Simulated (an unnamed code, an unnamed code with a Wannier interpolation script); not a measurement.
**Si2MoN4 (MoSi2N4-type monolayer): what limits a Wannier interpolation of GW**

Wanted: errors and cost of interpolated bands of Si2MoN4 (MoSi2N4-type monolayer) under coarser or faulty settings.

Main program and level: unnamed code; maximally localised Wannier functions, PBEsol, plane waves, PAW.

## Step 1: Set-up

The cell holds 7 atoms: 1 Mo, 4 N and 2 Si. Cell: a = 2.890 Å, b = 2.890 Å, c = 37.100 Å, α = 90.0°, β = 90.0°, γ = 120.0°. Vacuum lies along c.

Coordinates:

```cif
data_structure
_symmetry_space_group_name_H-M 'P 1'
_symmetry_Int_Tables_number 1
_cell_length_a 2.8899
_cell_length_b 2.8899
_cell_length_c 37.1000
_cell_angle_alpha 90.000
_cell_angle_beta 90.000
_cell_angle_gamma 120.000
_cell_volume 268.33
loop_
_atom_site_label
_atom_site_type_symbol
_atom_site_fract_x
_atom_site_fract_y
_atom_site_fract_z
_atom_site_occupancy
Mo1 Mo 0.00000 0.00000 0.50000 1
N2 N 0.33333 0.66667 0.53330 1
N3 N 0.33333 0.66667 0.46670 1
Si4 Si 0.33333 0.66667 0.58020 1
Si5 Si 0.33333 0.66667 0.41980 1
N6 N 0.66667 0.33333 0.59391 1
N7 N 0.66667 0.33333 0.40609 1
```

The structure was relaxed with PBEsol. The structure was generated from a model, not taken from a measurement. The runs that relaxed it are not among those shown. The default PAW set here is soft_2. Its files were made with PBE. The Coulomb interaction is cut off across the vacuum.

## Step 2: Wannier model on 24×24×1

input.yaml

```yaml
crystal:
  lattice:
    - [2.8899029697, 0.0, 0.0]
    - [-1.4449514849, 2.5027293863, 0.0]
    - [0.0, 0.0, 37.1]
  atoms:
    - { symbol: Mo, position: [0.0, 0.0, 0.5] }
    - { symbol: "N", position: [0.3333333333, 0.6666666667, 0.5332982586] }
    - { symbol: "N", position: [0.3333333333, 0.6666666667, 0.4667017414] }
    - { symbol: Si, position: [0.3333333333, 0.6666666667, 0.580201143] }
    - { symbol: Si, position: [0.3333333333, 0.6666666667, 0.419798857] }
    - { symbol: "N", position: [0.6666666667, 0.3333333333, 0.593910376] }
    - { symbol: "N", position: [0.6666666667, 0.3333333333, 0.406089624] }
  periodic: [true, true, false]
kpoints:
  mp_grid: { grid: [12, 12, 1] }
hamiltonian:
  xc: pbesol
scf:
  occupations: { method: fixed }
  n_extra_bands: 131
output:
  wannier:
    kmesh: [24, 24, 1]
    projections:
      - { species: Mo, l: d, shell: 4 }
      - { species: "N", l: p, shell: 2 }
      - { species: Si, l: p, shell: 3 }
    minimise: true
    write_hr: true
    seedname: w
    conv_tol: 1.0e-07
    max_iter: 4000
    disentanglement:
      window: [-15.65, 7.45]
      frozen_window: [-15.65, -1.36]
      conv_tol: 1.0e-08
```

The run is started by

```
dft run input.yaml --threads 3 --pin off --max-ram 92160MiB --backend cuda --events-out ev --progress --plain --runs-dir out --devices 1 --max-vram 13GiB  # rebuilt from the run's record
```

Numbers of over 12 decimals in the logs are rounded to 6 here.

Log:

```text
scf.n_extra_bands = 131 over 21 filled bands (N_el = 42.0): the run solves 152 bands
GPUs: using 1 of 1 available (devices: 1).
Engine: dft, x86_64-unknown-linux-gnu
Pseudopotentials: kind: paw
Pseudopotential: Mo, paw, valence charge 14, recommended cutoff 420 eV (normal), Mo.paw
Pseudopotential: N, paw, valence charge 5, recommended cutoff 420 eV (normal), N.paw
Pseudopotential: Si, paw, valence charge 4, recommended cutoff 420 eV (normal), Si.paw
Functional definition: PBEsol
  exchange = pbesol_x
  correlation = pbesol_c
device memory: the entry about to start is reckoned to put 5.5 GiB on a device that reports 33.5 GiB free (of which the cap on the GPU budget leaves the run 13.0 GiB)
GPU FFT provider: cuFFT
GPU libraries: cuBLAS 13.8.2, cuFFT 12.4.0, cuSOLVER 12.3.4
Crystal: 7 atoms, lattice volume = 268.331 Å³
Basis set: ecut = 420 eV, 5259 PW (Γ)
Bands: 152, of which v1, the nominal top of the filled ones, is band 21 counted from 1 (20 counted from 0)
Symmetry: 12 space group operations
Space group: P-6m2 (ITA 187), of the structure as read, at distance tolerance 6.4e-5 Å
k-points: 19 of 144 (time reversal used)
Non-local potential: Mo, projectors of the file, l = 0: 3, l = 1: 2, l = 2: 2, l = 3: 1
Non-local potential: N, projectors of the file, l = 0: 2, l = 1: 2, l = 2: 1
Non-local potential: Si, projectors of the file, l = 0: 2, l = 1: 2, l = 2: 2
PAW form: soft (Blöchl's): semilocal exchange-correlation on the pseudo side does not see the compensation charge
PAW frozen core: Mo, regenerated for the run's functional, and the local potential with it (the file was generated under x = pbe(κ = 0.804, μ = 0.219515), c = pbe(β = 0.066725))
PAW frozen core: N, regenerated for the run's functional, and the local potential with it (the file was generated under x = pbe(κ = 0.804, μ = 0.219515), c = pbe(β = 0.066725))
PAW frozen core: Si, regenerated for the run's functional, and the local potential with it (the file was generated under x = pbe(κ = 0.804, μ = 0.219515), c = pbe(β = 0.066725))
PAW one-centre angular grid: Mo, 590 points (default); XC on 64 Gauss nodes
PAW one-centre angular grid: N, 110 points (default); XC on 64 Gauss nodes
PAW one-centre angular grid: Si, 110 points (default); XC on 64 Gauss nodes
Initial density: superposition of atomic densities (neutral atoms: chi_scale 0, normalization atom), corrected by the library's trained network
Initial wavefunctions: pseudopotential atomic-orbital guess
GPU buffer pool allocated for 100000 grid points (all kernels)
GPU transforms: local potential and band sums: pruned to the plane-wave sphere, on 20×20×250
Functional: x = pbesol(κ = 0.804, μ = 0.123457), c = pbesol(β = 0.046)
[...]
SCF iter   6: F=—  HF=-7661.895958 eV  |F-HF|=—  |Δ(HF+E_count)|=   1.11e-4  Δρ=1.30e-4  dr2=2.31e-5  ethr=1.25e-6  ⟨swp⟩=3.1  Hψ=840  notcnv=0  defer=2449
SCF iter   7: F=—  HF=-7661.895788 eV  |F-HF|=—  |Δ(HF+E_count)|=   1.70e-4  Δρ=2.05e-5  dr2=1.05e-6  ethr=5.50e-8  ⟨swp⟩=3.2  Hψ=3136  notcnv=0  defer=2448
SCF iter   8: F=—  HF=-7661.895788 eV  |F-HF|=—  |Δ(HF+E_count)|=   1.70e-7  Δρ=9.05e-6  dr2=1.59e-7  ethr=2.50e-9  ⟨swp⟩=3.1  Hψ=1014  notcnv=0  defer=2448
SCF iter   9: F=-7661.895788 eV  HF=-7661.895788 eV  |F-HF|=9.80e-9  |Δ(HF+E_count)|=   1.05e-8  Δρ=2.43e-6  dr2=1.44e-8  ethr=2.38e-10  ⟨swp⟩=30.6  Hψ=53689  notcnv=0
SCF 1 converged in 9 iterations: F = -7661.895788 eV  dr2 = 1.44e-8
[...]
device memory: the entry about to start is reckoned to put 6.3 GiB (of the 6.5 GiB reckoned in all, the device holds 0.3 GiB already) on a device that reports 32.3 GiB free (of which the cap on the GPU budget leaves the run 12.8 GiB)
NSCF: frozen V_eff on 19 k-points
[...]
device memory: the entry about to start is reckoned to put 5.3 GiB on a device that reports 31.9 GiB free (of which the cap on the GPU budget leaves the run 13.0 GiB)
NSCF: frozen V_eff on 64 k-points
the Wannier pass solved 64 of the 576 points of its mesh, and has the states at the others by symmetry: states obtained by the crystal's operations at points that were solved too leave a residual of 5.38e-13 eV (read by the count's bands and the next), within 8.33e-6 eV
SCF converged after 9 iterations
Free energy (F): -7661.895788 eV
Harris-Foulkes:  -7661.895788 eV  (|F-HF|=9.80e-9)
Internal energy: -7661.895788 eV  (E = F + TS)
E sigma→0 (E₀):  -7661.895788 eV
Fermi energy:    -5.384243 eV
--- Per-component energies (eV) ---
  E_band       = -816.706502
  E_kinetic    = 1063.997631
  E_local      = -149066.737901  (includes V_loc(G=0)·N_el)
  E_nonlocal   = 374.313423
  E_hartree    = 73836.256038
  E_xc         = -535.408900
  E_vxc        = -633.553840  (∫ρ·V_xc dr)
  E_paw        = -4632.231437  (= ΣΔE_a)
  E_vpaw       = -227.243817  (= ΣTr[D̂ρ^β])
  E_aug_tail   = 0.000480  (compensation charges beyond the density's cutoff)
  E_ewald      = 71297.530063
  E_core_change = 0.384816  (= ΣΔE_core)
  E_smearing   = -0.000000  (= −TS)
  E_closure    = 0.000000  (closes the sum)
  Σ components = -7661.895788   (vs F -7661.895788, Δ=0.00e0)
--- Band table (eV; the first three rows and the last of 19) ---
  k-point 0: bands = [... 17 lower, -8.0334, -8.0334, -7.7590, -5.3842, -2.5575, -2.5575, -2.2698, -2.2698, ... 127 higher]
  k-point 1: bands = [... 17 lower, -8.2203, -8.1704, -7.5797, -5.5219, -2.7040, -2.5837, -2.3469, -2.0763, ... 127 higher]
  k-point 2: bands = [... 17 lower, -8.5087, -8.4486, -7.6112, -6.0051, -2.7188, -2.6411, -2.2481, -1.6032, ... 127 higher]
  k-point 18: bands = [... 17 lower, -8.4714, -8.0376, -7.6671, -5.7560, -3.6561, -1.2557, -0.3894, -0.3227, ... 127 higher]
  ° read free of the cell's end (the report's vacuum.weakly_bound_levels)
  °? not known for the slab's own: over its row's bound_up_to_ev there, or no deeper under its free states than its continued_xc_part_ev in size
Wannier search: line search 1 of at most 4000: gauge-dependent spread (as the search counts it) 8.2191166 Å², largest recent change 2.1e1 Å² and fall left 7.0e-1 Å² against conv_tol 1.0e-7 Å², 0 stops escaped
```

It took 2.2 min on 1 × NVIDIA H100 80GB HBM3 (shared by 6 runs) with 3 threads of AMD EPYC 7R13 (Zen 3), shared host; peak memory 2.7 GiB.

The run stopped after its SCF cycle had converged; no result of it is taken.

## Step 3: Wannier model on 24×24×1

Localised functions give a small Hamiltonian that interpolates between mesh points at no cost.

input.yaml: that of step 2 with these lines changed.

```diff
@@ -25,4 +25,6 @@
     projections:
+      - { species: Mo, l: s, shell: 5 }
       - { species: Mo, l: d, shell: 4 }
       - { species: "N", l: p, shell: 2 }
+      - { species: Si, l: s, shell: 3 }
       - { species: Si, l: p, shell: 3 }
@@ -34,4 +36,4 @@
     disentanglement:
-      window: [-15.65, 7.45]
-      frozen_window: [-15.65, -1.36]
+      window: [-15.65, 16.48]
+      frozen_window: [-15.65, -0.16]
       conv_tol: 1.0e-08
```

Log:

```text
[...]
GPUs: using 1 of 1 available (devices: 1).
[...]
GPU FFT provider: cuFFT
GPU libraries: cuBLAS 13.8.2, cuFFT 12.4.0, cuSOLVER 12.3.4
Crystal: 7 atoms, lattice volume = 268.331 Å³
Basis set: ecut = 420 eV, 5259 PW (Γ)
Bands: 152, of which v1, the nominal top of the filled ones, is band 21 counted from 1 (20 counted from 0)
Symmetry: 12 space group operations
[...]
k-points: 19 of 144 (time reversal used)
[...]
GPU buffer pool allocated for 100000 grid points (all kernels)
[...]
SCF iter   1: F=—  HF=-7661.919304 eV  |F-HF|=—  |Δ(HF+E_count)|=         —  Δρ=6.84e-3  dr2=1.10e-1  ethr=1.77e-3  ⟨swp⟩=6.7  Hψ=11045  notcnv=0  defer=2444
[...]
SCF iter   9: F=-7661.895788 eV  HF=-7661.895788 eV  |F-HF|=9.80e-9  |Δ(HF+E_count)|=   1.05e-8  Δρ=2.43e-6  dr2=1.44e-8  ethr=2.38e-10  ⟨swp⟩=30.6  Hψ=53689  notcnv=0
SCF 1 converged in 9 iterations: F = -7661.895788 eV  dr2 = 1.44e-8
[...]
NSCF: frozen V_eff on 19 k-points
[...]
SCF converged after 9 iterations
Free energy (F): -7661.895788 eV
[...]
Internal energy: -7661.895788 eV  (E = F + TS)
E sigma→0 (E₀):  -7661.895788 eV
Fermi energy:    -5.384243 eV
[...]
--- Band table (eV; the first three rows and the last of 19) ---
  k-point 0: bands = [... 17 lower, -8.0334, -8.0334, -7.7590, -5.3842, -2.5575, -2.5575, -2.2698, -2.2698, ... 127 higher]
  k-point 1: bands = [... 17 lower, -8.2203, -8.1704, -7.5797, -5.5219, -2.7040, -2.5837, -2.3469, -2.0763, ... 127 higher]
  k-point 2: bands = [... 17 lower, -8.5087, -8.4486, -7.6112, -6.0051, -2.7188, -2.6411, -2.2481, -1.6032, ... 127 higher]
  k-point 18: bands = [... 17 lower, -8.4714, -8.0376, -7.6671, -5.7560, -3.6561, -1.2557, -0.3894, -0.3227, ... 127 higher]
  ° read free of the cell's end (the report's vacuum.weakly_bound_levels)
[...]
```

It took 67 s on 1 × NVIDIA H100 80GB HBM3 (shared by 6 runs) with 3 threads; peak memory 3 GiB; 1.8 min of CPU time.

This step gave:

| Item | Value |
| --- | --- |
| gauge-invariant spread | 30.91 Å² |
| diagonal spread | 0.2251 Å² |
| off-diagonal spread | 1.590 Å² |
| total spread | 32.73 Å² |
| least projectability | 0.09583 |
| localisation steps | 42 |
| disentanglement steps | 1547 |
| r.m.s. interpolation error | 3.24e-4 eV |
| r.m.s. error near the gap | 4.61e-4 eV |

Near the gap the model misses directly solved bands by 0.5 meV r.m.s. and by 2 meV at most in the window tested. This tests the starting bands, not the corrections carried with them.

Frozen up to 5.23 eV; above it the model need not follow the bands. The electronic bands at the labelled points (eV, zero at the valence-band top):

```csv
point,band 18,band 19,band 20,band 21,band 22,band 23,band 24,band 25
Γ,-2.65,-2.65,-2.37,0.00,2.83,2.83,3.11,3.11
halfway,-3.39,-3.05,-2.31,-1.16,2.73,2.78,3.37,4.32
M,-2.81,-2.03,-1.97,-1.07,2.30,2.80,3.15,3.50
halfway,-3.22,-2.48,-2.12,-0.78,2.44,3.58,3.85,4.21
K,-3.09,-2.65,-2.28,-0.37,1.73,4.13,4.99,5.06
halfway,-2.97,-2.76,-2.36,-1.34,2.75,2.97,3.53,4.56
Γ,-2.65,-2.65,-2.37,0.00,2.83,2.83,3.11,3.11
```

The same for Kohn-Sham, solved directly:

```csv
point,band 18,band 19,band 20,band 21,band 22,band 23,band 24,band 25
Γ,-2.65,-2.65,-2.37,0.00,2.83,2.83,3.11,3.11
M,-2.81,-2.03,-1.97,-1.07,2.30,2.80,3.15,3.50
K,-3.09,-2.65,-2.28,-0.37,1.73,4.13,4.99,5.06
Γ,-2.65,-2.65,-2.37,0.00,2.83,2.83,3.11,3.11
```

## Step 4: Wannier model on 12×12×1

input.yaml: that of step 3 with these lines changed.

```diff
@@ -23,3 +23,3 @@
   wannier:
-    kmesh: [24, 24, 1]
+    kmesh: [12, 12, 1]
     projections:
```

Log:

```text
[...]
GPUs: using 1 of 1 available (devices: 1).
[...]
GPU FFT provider: cuFFT
GPU libraries: cuBLAS 13.8.2, cuFFT 12.4.0, cuSOLVER 12.3.4
Crystal: 7 atoms, lattice volume = 268.331 Å³
Basis set: ecut = 420 eV, 5259 PW (Γ)
Bands: 152, of which v1, the nominal top of the filled ones, is band 21 counted from 1 (20 counted from 0)
Symmetry: 12 space group operations
[...]
k-points: 19 of 144 (time reversal used)
[...]
GPU buffer pool allocated for 100000 grid points (all kernels)
[...]
SCF iter   1: F=—  HF=-7661.919304 eV  |F-HF|=—  |Δ(HF+E_count)|=         —  Δρ=6.84e-3  dr2=1.10e-1  ethr=1.77e-3  ⟨swp⟩=6.7  Hψ=11045  notcnv=0  defer=2444
[...]
SCF iter   9: F=-7661.895788 eV  HF=-7661.895788 eV  |F-HF|=9.80e-9  |Δ(HF+E_count)|=   1.05e-8  Δρ=2.43e-6  dr2=1.44e-8  ethr=2.38e-10  ⟨swp⟩=30.6  Hψ=53689  notcnv=0
SCF 1 converged in 9 iterations: F = -7661.895788 eV  dr2 = 1.44e-8
[...]
SCF converged after 9 iterations
Free energy (F): -7661.895788 eV
[...]
Internal energy: -7661.895788 eV  (E = F + TS)
E sigma→0 (E₀):  -7661.895788 eV
Fermi energy:    -5.384243 eV
[...]
--- Band table (eV; the first three rows and the last of 19) ---
  k-point 0: bands = [... 17 lower, -8.0334, -8.0334, -7.7590, -5.3842, -2.5575, -2.5575, -2.2698, -2.2698, ... 127 higher]
  k-point 1: bands = [... 17 lower, -8.2203, -8.1704, -7.5797, -5.5219, -2.7040, -2.5837, -2.3469, -2.0763, ... 127 higher]
  k-point 2: bands = [... 17 lower, -8.5087, -8.4486, -7.6112, -6.0051, -2.7188, -2.6411, -2.2481, -1.6032, ... 127 higher]
  k-point 18: bands = [... 17 lower, -8.4714, -8.0376, -7.6671, -5.7560, -3.6561, -1.2557, -0.3894, -0.3227, ... 127 higher]
  ° read free of the cell's end (the report's vacuum.weakly_bound_levels)
[...]
```

The job ended after 33 s (1 × NVIDIA H100 80GB HBM3 (shared by 6 runs) with 3 threads; peak memory 1.5 GiB).

This step gave:

| Item | Value |
| --- | --- |
| gauge-invariant spread | 28.94 Å² |
| diagonal spread | 0.2315 Å² |
| off-diagonal spread | 1.523 Å² |
| total spread | 30.69 Å² |
| least projectability | -1.72e-17 |
| localisation steps | 36 |
| disentanglement steps | 74 |
| r.m.s. interpolation error | 0.001884 eV |
| r.m.s. error near the gap | 0.002483 eV |

Near the gap the model misses directly solved bands by 2.5 meV r.m.s. and by 11 meV at most in the window tested. This tests the starting bands, not the corrections carried with them.

Frozen up to 5.23 eV; above it the model need not follow the bands. The electronic bands at the labelled points (eV, zero at the valence-band top; v1 is the highest filled band, c1 the lowest empty one):

```csv
point,v4,v3,v2,v1,c1,c2,c3,c4
Γ,-2.65,-2.65,-2.37,0.00,2.83,2.83,3.11,3.11
halfway,-3.39,-3.05,-2.31,-1.16,2.73,2.78,3.37,4.32
M,-2.81,-2.03,-1.97,-1.07,2.30,2.80,3.15,3.50
halfway,-3.22,-2.48,-2.12,-0.78,2.44,3.58,3.85,4.21
K,-3.09,-2.65,-2.28,-0.37,1.73,4.13,4.99,5.06
halfway,-2.97,-2.76,-2.36,-1.34,2.75,2.97,3.53,4.56
Γ,-2.65,-2.65,-2.37,0.00,2.83,2.83,3.11,3.11
```

The same for Kohn-Sham, solved directly:

```csv
point,v4,v3,v2,v1,c1,c2,c3,c4
Γ,-2.65,-2.65,-2.37,0.00,2.83,2.83,3.11,3.11
M,-2.81,-2.03,-1.97,-1.07,2.30,2.80,3.15,3.50
K,-3.09,-2.65,-2.28,-0.37,1.73,4.13,4.99,5.06
Γ,-2.65,-2.65,-2.37,0.00,2.83,2.83,3.11,3.11
```

## Step 5: A faulty Wannier input

input.yaml: that of step 4 with these lines changed.

```diff
@@ -24,8 +24,3 @@
     kmesh: [12, 12, 1]
-    projections:
-      - { species: Mo, l: s, shell: 5 }
-      - { species: Mo, l: d, shell: 4 }
-      - { species: "N", l: p, shell: 2 }
-      - { species: Si, l: s, shell: 3 }
-      - { species: Si, l: p, shell: 3 }
+    projections: [{ species: Si, l: p, shell: 3 }]
     minimise: true
```

Log:

```text
scf.n_extra_bands = 131 over 21 filled bands (N_el = 42.0): the run solves 152 bands
GPUs: using 1 of 1 available (devices: 1).
Engine: dft, x86_64-unknown-linux-gnu
Pseudopotentials: kind: paw
Pseudopotential: Mo, paw, valence charge 14, recommended cutoff 420 eV (normal), Mo.paw
Pseudopotential: N, paw, valence charge 5, recommended cutoff 420 eV (normal), N.paw
Pseudopotential: Si, paw, valence charge 4, recommended cutoff 420 eV (normal), Si.paw
Functional definition: PBEsol
  exchange = pbesol_x
  correlation = pbesol_c
device memory: the entry about to start is reckoned to put 5.5 GiB on a device that reports 59.4 GiB free (of which the cap on the GPU budget leaves the run 13.0 GiB)
GPU FFT provider: cuFFT
GPU libraries: cuBLAS 13.8.2, cuFFT 12.4.0, cuSOLVER 12.3.4
Crystal: 7 atoms, lattice volume = 268.331 Å³
Basis set: ecut = 420 eV, 5259 PW (Γ)
Bands: 152, of which v1, the nominal top of the filled ones, is band 21 counted from 1 (20 counted from 0)
Symmetry: 12 space group operations
Space group: P-6m2 (ITA 187), of the structure as read, at distance tolerance 6.4e-5 Å
k-points: 19 of 144 (time reversal used)
Non-local potential: Mo, projectors of the file, l = 0: 3, l = 1: 2, l = 2: 2, l = 3: 1
Non-local potential: N, projectors of the file, l = 0: 2, l = 1: 2, l = 2: 1
Non-local potential: Si, projectors of the file, l = 0: 2, l = 1: 2, l = 2: 2
PAW form: soft (Blöchl's): semilocal exchange-correlation on the pseudo side does not see the compensation charge
[...]
SCF converged after 9 iterations
Free energy (F): -7661.895788 eV
Harris-Foulkes:  -7661.895788 eV  (|F-HF|=9.80e-9)
Internal energy: -7661.895788 eV  (E = F + TS)
E sigma→0 (E₀):  -7661.895788 eV
Fermi energy:    -5.384243 eV
--- Per-component energies (eV) ---
  E_band       = -816.706502
  E_kinetic    = 1063.997631
  E_local      = -149066.737901  (includes V_loc(G=0)·N_el)
  E_nonlocal   = 374.313423
  E_hartree    = 73836.256038
  E_xc         = -535.408900
  E_vxc        = -633.553840  (∫ρ·V_xc dr)
  E_paw        = -4632.231437  (= ΣΔE_a)
  E_vpaw       = -227.243817  (= ΣTr[D̂ρ^β])
  E_aug_tail   = 0.000480  (compensation charges beyond the density's cutoff)
  E_ewald      = 71297.530063
  E_core_change = 0.384816  (= ΣΔE_core)
  E_smearing   = -0.000000  (= −TS)
  E_closure    = 0.000000  (closes the sum)
  Σ components = -7661.895788   (vs F -7661.895788, Δ=0.00e0)
--- Band table (eV; the first three rows and the last of 19) ---
  k-point 0: bands = [... 17 lower, -8.0334, -8.0334, -7.7590, -5.3842, -2.5575, -2.5575, -2.2698, -2.2698, ... 127 higher]
  k-point 1: bands = [... 17 lower, -8.2203, -8.1704, -7.5797, -5.5219, -2.7040, -2.5837, -2.3469, -2.0763, ... 127 higher]
  k-point 2: bands = [... 17 lower, -8.5087, -8.4486, -7.6112, -6.0051, -2.7188, -2.6411, -2.2481, -1.6032, ... 127 higher]
  k-point 18: bands = [... 17 lower, -8.4714, -8.0376, -7.6671, -5.7560, -3.6561, -1.2557, -0.3894, -0.3227, ... 127 higher]
  ° read free of the cell's end (the report's vacuum.weakly_bound_levels)
  °? not known for the slab's own: over its row's bound_up_to_ev there, or no deeper under its free states than its continued_xc_part_ev in size
WARN: one of the run's output files is refused, and neither it nor the files that depend on it are written in full: <dir> frozen window holds 19 > num_wann = 6 bands at ik = 0 (ik counts from 0, the k-points of the .win, .mmn and .eig files from 1)
```

Run time: 31 s. Hardware: 1 × NVIDIA H100 80GB HBM3 (shared by 6 runs) with 3 threads; peak memory 1.4 GiB.

The run ended with an error after its SCF cycle had converged; no result of it is taken.

The fault put into this input: trial orbitals that do not span the target bands.

(Continued in part 2 of 2.)

[Paths, hosts, dates, memory and timing lines, banners, echoed tables and standing remarks are left out of the program output.]

[Logs are printed without paths, hosts, clocks, repeated set-up lines and the standing remarks that a program may print on its own settings, such as how far it seeks lower states.]

[Runs of the session that timed out or met a known fault of the program may be left out.]

[Hosts, paths, dates, database ids (printed as entryN), source tags and the programs' standing remarks are cut or masked in the printed files.]
